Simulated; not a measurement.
# CaFe5O6 (Fe on 83 % of the Ca sites, one arrangement): unfolded bands, part 2 of 2

Wanted: the spectral function A(k,E) of CaFe5O6 (Fe on 83 % of the Ca sites, one arrangement) along the parent's path.

DFT, PBEsol+U, plane-wave PAW, default files, scalar-relativistic.

So far: Set-up; Unfolding onto the small cell.

The structure was built from a prototype and need not be the compound's stable phase.

In doubt: warnings of the run leave room for a lower electronic state, so energies may not be the lowest and differences between runs may mislead.

## 2. Unfolding onto the small cell (continued)

A(k,E), total, spin dn over k along the path and E. Zero: valence-band maximum.

Ten even steps from '_' (0.01 eV⁻¹) to '@' (3.35 eV⁻¹), each cell a mean:
```
____________________________________________________________
____________________________________________________________
____________________________________________________________
____________________________________________________________
________________________....________________________________
....::::....______....::------::..........::..::::::::::..__
====--::::::::::::..::..____..--======--::..............::::
@@--........::::..__..________..==@@==..________________..::
##%%--..______________________==%%**##--____________________
..--++**==--====::..______..====::..::++==....__________..--
__..::::==++++====--------====::..__::::++++==----::....====
____--......::::--::::::::--::::____......==++++----::::--::
____....________..::....::....::______::__....::--::--==::__
______::__________::::::..__::__________________..--==--____
______..::......::====::......__________..________..====::..
________::------::::----::--..__________..________......::--
______________________::::..____________....____..::________
__________________________________________::....::__________
____________________________________________----____________
____________________________________________________________
____________________________________________________________
____________________________________________________________
```
Columns: k along the path (Å⁻¹) from 0 to 6.45 (not evenly spaced); rows upwards: E (eV) from -7.82 to 1.65.

Peaks of A(k,E) at the labelled points: for each region the eleven nearest the zero at most, each over 6 % of that point's highest, and the highest may be left out; weight and spread sum the levels within three half widths or 0.3 eV, so near peaks share levels. Peaks of the spectral function, the first 40 of 44 rows:

| point | weight on | E (eV) | A (1/eV) | weight near the peak | rms spread of levels (eV) |
| --- | --- | --- | --- | --- | --- |
| Γ | total | -6.18 | 1.509 | 1.093 | 0.204 |
| Γ | total | -5.9 | 1.272 | 1.453 | 0.28 |
| Γ | total | -5.54 | 1.691 | 0.979 | 0.173 |
| Γ | total | -4.78 | 1.781 | 1.33 | 0.221 |
| Γ | total | -4.4 | 1.639 | 1.441 | 0.231 |
| Γ | total | -3.38 | 1.313 | 0.615 | 0.119 |
| Γ | total | -1.74 | 7.545 | 6.125 | 0.201 |
| X | total | -5.12 | 2.903 | 2.245 | 0.192 |
| X | total | -4.56 | 1.954 | 2.112 | 0.276 |
| X | total | -4.18 | 2.489 | 2.223 | 0.272 |
| X | total | -3.82 | 2.069 | 1.506 | 0.264 |
| X | total | -3.1 | 5.033 | 2.832 | 0.137 |
| X | total | -2.62 | 3.372 | 2.915 | 0.258 |
| X | total | -1.36 | 1.608 | 0.864 | 0.108 |
| U | total | -4.7 | 3.928 | 2.475 | 0.166 |
| U | total | -4.08 | 2.361 | 1.58 | 0.204 |
| U | total | -3.06 | 3.542 | 2.683 | 0.214 |
| U | total | -2.08 | 0.97 | 0.786 | 0.194 |
| U | total | -1.74 | 1.347 | 0.862 | 0.198 |
| U | total | -1 | 1.481 | 0.976 | 0.16 |
| K | total | -5.52 | 1.738 | 1.13 | 0.178 |
| K | total | -4.88 | 3.329 | 2.133 | 0.14 |
| K | total | -4.22 | 2.581 | 1.491 | 0.129 |
| K | total | -3.06 | 2.343 | 2.245 | 0.249 |
| K | total | -2.82 | 2.623 | 1.928 | 0.185 |
| K | total | -2.14 | 1.068 | 0.598 | 0.226 |
| K | total | -1.18 | 2.248 | 1.196 | 0.124 |
| K | total | -0.66 | 1.044 | 0.533 | 0.174 |
| L | total | -4.56 | 0.773 | 0.421 | 0.168 |
| L | total | -4.34 | 0.787 | 0.407 | 0.149 |
| L | total | -3.4 | 3.293 | 2.149 | 0.185 |
| L | total | -3 | 2.305 | 2.563 | 0.227 |
| L | total | -2.38 | 1.087 | 0.628 | 0.166 |
| L | total | -1.32 | 0.873 | 0.409 | 0.138 |
| L | total | -0.56 | 1.453 | 1.315 | 0.205 |
| L | total | -0.14 | 2.768 | 2.084 | 0.211 |
| W | total | -4.88 | 1.895 | 1.915 | 0.291 |
| W | total | -4.4 | 4.144 | 2.611 | 0.169 |
| W | total | -3.62 | 2.692 | 1.988 | 0.223 |
| W | total | -3.28 | 2.332 | 2.571 | 0.278 |

Edge weights, by row:

| state (among the solved points) | E (eV) | k1 | k2 | k3 | weight |
| --- | --- | --- | --- | --- | --- |
| valence top | -0.007 | 0.4375 | 0.4375 | 0.4375 | 0.694 |
| valence top | -0.007 | 0.7708 | 0.2708 | 0.1042 | 0.23 |
| valence top | -0.007 | 0.1042 | 0.1042 | 0.7708 | 0.032 |
| valence top | -0.007 | 0.1042 | 0.6042 | 0.7708 | 0.019 |
| conduction bottom | 1.738 | 0 | 0 | 0 | 0.854 |
| conduction bottom | 1.738 | 0.6667 | 0.1667 | 0.3333 | 0.033 |
| conduction bottom | 1.738 | 0.3333 | 0.8333 | 0.6667 | 0.033 |
| conduction bottom | 1.738 | 0 | 0.5 | 0 | 0.031 |

The DOS has structure finer than the step of the table below, so its rows give means over 1 eV, whole bins alone (the curve runs from -21.7 to 1.36 eV). Peaks (eV: height): total -19.8: 24.4, -17.2: 15.6, -5.0: 14.6, -3.0: 17.9; O 2p -4.9: 5.62, -3.0: 12.3, -0.7: 4.32; Fe 3d -6.3: 8.76, -5.0: 8.26, -1.0: 5.75, -0.6: 5.39; Fe 4s -19.8: 0.683, -17.8: 0.600, -17.3: 0.605, -5.1: 0.655; Fe 4p* -4.9: 0.185, -3.0: 0.287, -1.1: 0.125.

* holds the states left over by the projection beside any projected weight of its own, shared among the starred shells. Table of DOS by E, zero at the valence-band maximum; means over each step; 7 of 10 lines; values in states/eV/cell:

| E (eV) | total | O 2p | Fe 3d | Fe 4s | Fe 4p* | O 2s | Ca 4s |
| --- | --- | --- | --- | --- | --- | --- | --- |
| -21 | 0 | 0 | 0 | 0 | 0 | 0 | 0 |
| -20 | 6.00 | 0.0843 | 0.0426 | 0.175 | 0.00191 | 0.880 | 0.00152 |
| -19 | 0.0520 | 1.9e-4 | 2.0e-4 | 0.0116 | 3.0e-5 | 0.0296 | 0.00476 |
| -18 | 4.21 | 0.0118 | 0.154 | 0.391 | 0.00667 | 3.35 | 0.137 |
| -17 | 7.73 | 0.0374 | 0.268 | 0.263 | 0.0103 | 6.19 | 0.0396 |
| -16 | 0.0113 | 4.3e-5 | 4.4e-4 | 7.0e-5 | 1.0e-5 | 0.00930 | 4.1e-6 |
| -15 | 0 | 0 | 0 | 0 | 0 | 0 | 0 |
| -14 | 0 | 0 | 0 | 0 | 0 | 0 | 0 |
| -13 | 0 | 0 | 0 | 0 | 0 | 0 | 0 |
| -12 | 0 | 0 | 0 | 0 | 0 | 0 | 0 |
| -11 | 0 | 0 | 0 | 0 | 0 | 0 | 0 |
| -10 | 0 | 0 | 0 | 0 | 0 | 0 | 0 |
| -9 | 0 | 0 | 0 | 0 | 0 | 0 | 0 |
| -8 | 0.405 | 0.150 | 0.203 | 0.0457 | 0.00134 | 0.00204 | 0.00151 |
| -7 | 6.30 | 1.84 | 4.11 | 0.254 | 0.0300 | 0.0258 | 0.0273 |
| -6 | 9.45 | 2.78 | 6.20 | 0.280 | 0.0710 | 0.0625 | 0.0193 |
| -5 | 10.7 | 3.92 | 5.96 | 0.457 | 0.122 | 0.131 | 0.0503 |
| -4 | 8.68 | 3.97 | 4.14 | 0.224 | 0.153 | 0.123 | 0.0284 |
| -3 | 13.9 | 9.33 | 3.82 | 0.321 | 0.236 | 0.117 | 0.0244 |
| -2 | 6.02 | 4.14 | 1.58 | 0.0651 | 0.110 | 0.0669 | 0.0243 |
| -1 | 8.33 | 3.73 | 4.34 | 0.0617 | 0.108 | 0.0468 | 0.0153 |
| 0 | 2.20 | 1.54 | 0.608 | 0.00586 | 0.0246 | 0.00834 | 0.00126 |

Sums over each group's atoms; a table of it gives point samples, which can step over narrow peaks. DOS of the group against E, zero at the valence-band maximum; 7 of 13 lines; values in states/eV:

```csv
E (eV),O7: O 2p,Fe1: Fe 3d,Fe2: Fe 3d,O8: O 2p,Fe3: Fe 3d,Fe1: Fe 4s,Fe2: Fe 4s
-21,0,0,0,0,0,0,0
-20,0.0889,0.0312,0.0254,0.0417,0.0131,0.162,0.112
-19,0,0,0,0,0,1.3e-4,1.3e-4
-18,0.00833,0.0638,0.0614,0.00376,0.0324,0.178,0.201
-17,0.0258,0.0952,0.101,0.0119,0.0495,0.0888,0.0827
-16,0,0,0,0,0,0,0
-15,0,0,0,0,0,0,0
-14,0,0,0,0,0,0,0
-13,0,0,0,0,0,0,0
-12,0,0,0,0,0,0,0
-11,0,0,0,0,0,0,0
-10,0,0,0,0,0,0,0
-9,0,0,0,0,0,0,0
-8,0.0124,0.00772,0.0107,0.00580,0.00469,0.00289,0.00222
-7,1.21,1.63,1.29,0.536,0.556,0.102,0.137
-6,1.96,2.08,2.92,0.813,0.985,0.133,0.125
-5,3.33,2.98,3.05,1.69,1.51,0.183,0.233
-4,2.22,1.47,1.64,1.24,0.981,0.0704,0.0558
-3,7.25,1.66,1.65,3.89,0.854,0.132,0.123
-2,2.92,0.608,0.544,1.36,0.340,0.0223,0.0235
-1,2.83,1.70,2.54,1.13,0.898,0.0244,0.0354
0,0.898,0.198,0.132,0.380,0.0873,7.5e-4,0.00100
1,0,0,0,0,0,0,0
```

Simulated valence spectra by photon energy, shown to 13 eV, since a deeper line would dwarf them at some energies; the 100 % can be that line's tail at the edge; this run's widths, added to any smearing of the DOS itself: Gaussian 0.1 eV, Lorentzian 0.05 eV plus 0.05 an eV of depth. The intensity by binding energy, zero at the valence-band maximum; values in % of the maximum within 13 eV:

```
binding energy (eV)  21.2 eV  40.8 eV  1486.7 eV  5414.7 eV
                 -1    0.807    0.928       1.20       1.38
                  0     13.4     13.3       10.2       7.79
                  1     49.8     62.1       74.8       54.5
                  2     44.1     43.6       34.6       32.0
                  3     98.0     97.4       78.5       77.1
                  4     45.4     55.0       67.3       62.0
                  5     55.8     72.8       99.1       98.7
                  6     40.1     57.0       83.3       72.6
                  7     25.1     35.7       52.7       49.6
                  8     3.71     5.06       7.94       9.49
                  9     1.11     1.56       3.11       4.39
                 10    0.604    0.879       2.40       4.09
                 11    0.391    0.615       2.41       4.69
                 12        -    0.501       2.84       6.04
```

Maxima picked by a test of local sharpness, so broad peaks and shoulders can be missing; peaks within 0.45 eV of a curve's cut are left out. Valence peaks, by row:

| photon energy (eV) | binding energy (eV) | height (% of the maximum within 13 eV) | main shell | its share (%) |
| --- | --- | --- | --- | --- |
| 21.2 | 6.316 | 42.88 | O 2p | 54.77 |
| 21.2 | 4.966 | 56.34 | O 2p | 66.94 |
| 21.2 | 3.066 | 100 | O 2p | 87.35 |
| 21.2 | 0.9656 | 50.29 | O 2p | 70.74 |
| 21.2 | 0.7156 | 50.27 | O 2p | 72.6 |
| 40.8 | 19.82 | 6.149 | Ca 3p | 65.65 |
| 40.8 | 17.32 | 10.98 | O 2s | 75.7 |
| 40.8 | 6.316 | 63.49 | Fe 3d | 69.14 |
| 40.8 | 5.016 | 73.27 | Fe 3d | 57.22 |
| 40.8 | 3.066 | 100 | O 2p | 71.84 |
| 40.8 | 1.016 | 62.79 | Fe 3d | 53.46 |
| 40.8 | 0.7156 | 61.16 | Fe 3d | 50.49 |
| 1487 | 19.82 | 133.4 | Ca 3p | 80.8 |
| 1487 | 17.27 | 171.2 | O 2s | 81.87 |
| 1487 | 6.366 | 95.05 | Fe 3d | 89.47 |
| 1487 | 5.016 | 100 | Fe 3d | 80.99 |
| 1487 | 3.116 | 82.88 | Fe 3d | 65.39 |
| 1487 | 1.016 | 76.14 | Fe 3d | 85.16 |
| 1487 | 0.7156 | 70.9 | Fe 3d | 84.13 |
| 5415 | 19.82 | 258 | Ca 3p | 73.02 |
| 5415 | 17.32 | 426.4 | O 2s | 84.73 |
| 5415 | 6.266 | 74.46 | Fe 3d | 67.22 |
| 5415 | 5.066 | 100 | Fe 3d | 47.96 |
| 5415 | 3.166 | 82.34 | Fe 3d | 39.52 |
| 5415 | 1.016 | 55.48 | Fe 3d | 69.81 |
| 5415 | 0.7156 | 51.32 | Fe 3d | 69.44 |

The intensity has structure finer than the step of the table below, so its rows give means over 1 eV, whole bins alone (the curve runs from -21.7 to 1.46 eV). Peaks (eV: height): Fe L-alpha -6.2: 99.9, -0.9: 67.6; O K -3.0: 99.7; O K, E along x -2.9: 98.5; O K, E along y -2.9: 98.5; O K, E along z -3.0: 103.

Shapes are the site's partial DOS without matrix elements, which overweights lines from ligand s bands. Table of intensity by emission energy less the core level's binding energy, zero at the valence-band maximum; means over each step; values in % of the unpolarised maximum:

| emission energy less the core level's binding energy (eV) | Fe L-alpha | O K | O K, E along x | O K, E along y | O K, E along z |
| --- | --- | --- | --- | --- | --- |
| -21 | 0.423 | 0.203 | 0.205 | 0.205 | 0.201 |
| -20 | 0.744 | 0.499 | 0.504 | 0.504 | 0.488 |
| -19 | 1.05 | 0.339 | 0.341 | 0.341 | 0.337 |
| -18 | 2.42 | 0.304 | 0.299 | 0.299 | 0.315 |
| -17 | 2.89 | 0.361 | 0.358 | 0.358 | 0.366 |
| -16 | 1.34 | 0.222 | 0.222 | 0.222 | 0.222 |
| -15 | 0.819 | 0.196 | 0.195 | 0.195 | 0.198 |
| -14 | 0.799 | 0.222 | 0.220 | 0.220 | 0.225 |
| -13 | 0.933 | 0.272 | 0.270 | 0.270 | 0.277 |
| -12 | 1.20 | 0.353 | 0.349 | 0.349 | 0.359 |
| -11 | 1.68 | 0.486 | 0.480 | 0.480 | 0.497 |
| -10 | 2.62 | 0.736 | 0.725 | 0.725 | 0.757 |
| -9 | 5.01 | 1.36 | 1.33 | 1.33 | 1.41 |
| -8 | 16.3 | 5.01 | 4.81 | 4.81 | 5.42 |
| -7 | 64.3 | 19.7 | 18.8 | 18.8 | 21.5 |
| -6 | 94.8 | 31.5 | 32.3 | 32.3 | 29.8 |
| -5 | 93.2 | 41.7 | 42.4 | 42.4 | 40.3 |
| -4 | 76.2 | 51.2 | 49.4 | 49.4 | 54.8 |
| -3 | 62.4 | 90.7 | 89.0 | 89.0 | 94.1 |
| -2 | 41.0 | 53.6 | 54.3 | 54.3 | 52.2 |
| -1 | 60.1 | 42.5 | 44.7 | 44.7 | 38.3 |
| 0 | 21.1 | 20.0 | 20.8 | 20.8 | 18.5 |

Window up to 1.4 eV. Shell moments, by row:

```
element  shell  occupied states an atom  centre of occupied part (eV)  rms width of occupied part (eV)  centre up to the window's top (eV)  rms width up to the window's top (eV)
     Fe     4s                   0.5113                        -9.157                            6.435                              -9.157                                  6.435
     Fe    4p*                   0.1751                        -3.702                            2.646                              -3.702                                  2.646
     Fe     3d                    6.286                        -4.492                            2.565                              -4.492                                  2.565
     Ca     4s                   0.3746                        -10.86                            6.902                              -10.86                                  6.902
     Ca     3p                    5.854                        -19.36                            1.023                              -19.36                                  1.023
     Ca     4p                   0.1313                        -4.079                             1.75                              -4.079                                   1.75
      O     2s                    1.841                        -16.85                            3.179                              -16.85                                  3.179
      O     2p                    5.255                        -3.451                            2.075                              -3.451                                  2.075
     Ca    3d*                   0.1587                        -3.337                            1.646                              -3.337                                  1.646
```

Spin density in the ac plane of the conventional cell at fractional y = 0.500, with atoms of Fe and Ca and O within 0.2 Å of it.

Ten even steps from '0' (0.0 e/Å³) to '9' (7.6 e/Å³), each cell a mean:
```
000000000000000
000000000000000
000000000000000
000000000000000
000000000000000
000000011000000
000000264100000
000000396100000
000000132000000
000000000000000
000000000000000
000000000000000
000000000000000
000000000000000
000000000000000
```
Columns run along a (5.4 Å), rows up along c (5.4 Å), edges of the conventional cell, whose origin can differ from the input's. Atoms in or near the plane, at fractional coordinates: Fe at (0.50, 0.50), Ca at (0.00, 0.00), O at (0.26, 0.73), O at (0.74, 0.27).

Electrostatic potential energy in the ac plane of the conventional cell at fractional y = 0.500, with atoms of Fe and Ca and O within 0.2 Å of it. With pseudopotentials it is smooth inside the atoms' cores, unlike the true potential.

Ten even steps from '_' (-45 eV) to '@' (15 eV), each cell a mean:
```
__--##@@@@@@@@@@@@@@@@@@##--__
==##@@@@%%@@@@@@@@@@@@@@##++--
%%@@%%++--++@@@@@@@@@@@@%%####
@@@@**....==@@@@@@@@@@@@@@@@@@
@@@@++..::**@@%%##%%@@@@@@@@@@
@@@@##++##%%**----++%%@@@@@@@@
@@@@@@@@@@##::____--##@@@@@@@@
@@@@@@@@@@++..____--%%@@@@@@@@
@@@@@@@@%%++::..::**@@%%%%@@@@
@@@@@@@@@@##++++##%%**--==%%@@
@@@@@@@@@@@@%%@@@@##::__--%%@@
%%%%@@@@@@@@@@@@@@**::::++@@@@
++++##@@@@@@@@@@@@%%****%%@@##
..::++%%@@@@@@@@@@@@@@@@@@##--
__..++%%@@@@@@@@@@@@@@@@%%==__
```
Columns run along a (5.4 Å; values clipped at the 3rd and 97th percentile), rows up along c (5.4 Å), edges of the conventional cell, whose origin can differ from the input's. Atoms in or near the plane, at fractional coordinates: Fe at (0.50, 0.50), Ca at (0.00, 0.00), O at (0.26, 0.73), O at (0.74, 0.27).

Valence density in the ac plane of the conventional cell at fractional y = 0.500, with atoms of Fe and Ca and O within 0.2 Å of it. It is the smooth field of the valence electrons, not physical close to the nuclei.

Ten steps, logarithmic in the rise over the least value, from '_' (0 e/Å³) to '@' (29 e/Å³), each cell a mean:
```
**++::____..____________::++**
==::..::::::..__________..==++
....::==++==::____________..::
__..==****++::________________
__::==****==::..::....________
__::--====::::++**==..________
__....::..::**%%%%**::________
________..--##@@%%++......____
________..--##%%**::::----::..
__________::----::::==++++--..
____________..__..--******--..
________________..==****==::__
----::__________..--====::..::
++++--..__________........::++
**++--__________________..==**
```
Columns run along a (5.4 Å), rows up along c (5.4 Å), edges of the conventional cell, whose origin can differ from the input's. Atoms in or near the plane, at fractional coordinates: Fe at (0.50, 0.50), Ca at (0.00, 0.00), O at (0.26, 0.73), O at (0.74, 0.27).

Recipe: projected DOS times atomic cross section and asymmetry factor (unpolarised light, 54.7° from the beam), occupied states only, Fermi edge at 77 K, a Lorentzian width of 0.05 eV growing by 0.05 eV per eV of binding energy, and a resolution of 0.1 eV. Curves are cut 10 eV under the photon energy, above any shell that the free atom's threshold puts out of reach, or at the lower edge of the window: 11.2 eV at 21.2 eV, 21.8 eV at 40.8 eV, 21.8 eV at 1486.7 eV and 21.8 eV at 5414.7 eV. A star in tables and legends marks shells that hold the states left over by the projection (1.1 % of the filled ones), a stand-in for orbitals that the files don't project on. Matrix elements of the solid and inelastic losses aren't modelled, nor non-dipole terms, which matter above 3 keV.

How the area divides among the shells (%):

```
shell  21.2 eV  40.8 eV  1486.7 eV  5414.7 eV
Fe 4s      0.1      0.1        2.5        9.7
Fe 3d     24.2     44.5       38.1       13.9
Ca 3p      0.0      1.7       20.7       22.1
 O 2s      0.0      4.3       32.1       50.6
 O 2p     75.1     49.1        6.2        2.7
```

The largest force component on a free atom is 0.035 eV/Å, a little over the usual target of 0.03 eV/Å.

## 3. Results

```
least gap of the main run, on its meshes and path                                                       : 1.74 eV
valence top among the solved points                                                                     : -0.01 eV, weight 0.69 at (0.44, 0.44, 0.44) of the small cell's zone
conduction bottom among the solved points                                                               : 1.74 eV, weight 0.85 at (0.00, 0.00, 0.00) of the small cell's zone
weight of the stored levels near the edges (6 eV each way at most) held by levels of under half a state : 63 %, in 20.3 levels a point
strongest listed peak within 13 eV of the zero, at 1486.7 eV                                            : 5.0 eV binding, mostly Fe 3d
strongest listed peak within 13 eV of the zero, at 21.2 eV                                              : 3.1 eV binding, mostly O 2p
Fe 3d centre of the filled part                                                                         : -4.49 eV (6.3 states an atom)
```

In CaFe5O6 (Fe on 83 % of the Ca sites, one arrangement), 12 % of the unfolded weight of the stored levels near the edges (6 eV each way at most) lies in levels of weight 0.8 or more, which follow one band of the small cell, and 63 % in levels under 0.5 (counting the strongest levels, 40 or so a point); close or degenerate levels can share a band's weight without a visible splitting, and the cell has a gap of 1.74 eV. At 21.2 eV the valence spectrum has its highest listed peaks within 10.8 eV at 0.7 eV (O 2p), 1.0 eV (O 2p), 3.1 eV (O 2p), 5.0 eV (O 2p) and 6.3 eV (O 2p). At 1486.7 eV the valence spectrum has its highest listed peaks within 13 eV at 0.7 eV (Fe 3d), 1.0 eV (Fe 3d), 3.1 eV (Fe 3d), 5.0 eV (Fe 3d) and 6.4 eV (Fe 3d), and the deeper O 2s line at 17.3 eV is higher still. The shell named is the one with most of the intensity, cross sections included, not always the one with most states there. In the main run, from 1486.7 eV towards hard X-rays the O 2s share grows by 19 points, as its cross section falls more slowly with photon energy than those of the shells it gains on. The state is magnetic, reached from one typed start; no other magnetic start was tried. Runs of this task that aren't shown: a run on the same cell and settings as one shown. The metal moments are parallel here, while many such compounds order antiferromagnetically, which changes gaps and band edges. Semilocal Kohn–Sham gaps are too small. Point labels of the unfolded spectra are those of the small cell's ideal zone; band tables of other cells use their own zones, and a strained cell shifts the points a little. One cell of 12 atoms and one direction of each star were sampled; over many such cells the split levels would merge into broadened bands.

Measured cost: 1.8 min on 4 threads of Intel Xeon 6975P-C (Granite Rapids), shared host (SCF, states at listed k-points, fields at the nuclei and DOS, PBEsol+U, spin-polarised, CaFe5O6, 12 atoms, k-mesh 6×6×4, cutoff 420 eV).

[Logs are printed without paths, hosts, clocks, repeated set-up lines and the standing remarks that a program may print on its own settings, such as how far it seeks lower states.]

[Hosts, paths, dates, database ids (printed as entryN), source tags and the programs' standing remarks are cut or masked in the printed files.]

[Maps of the electrostatic potential energy from the program leave out the sawtooth potential of an applied field or a dipole correction, so their vacuum need not be flat; work functions include it.]
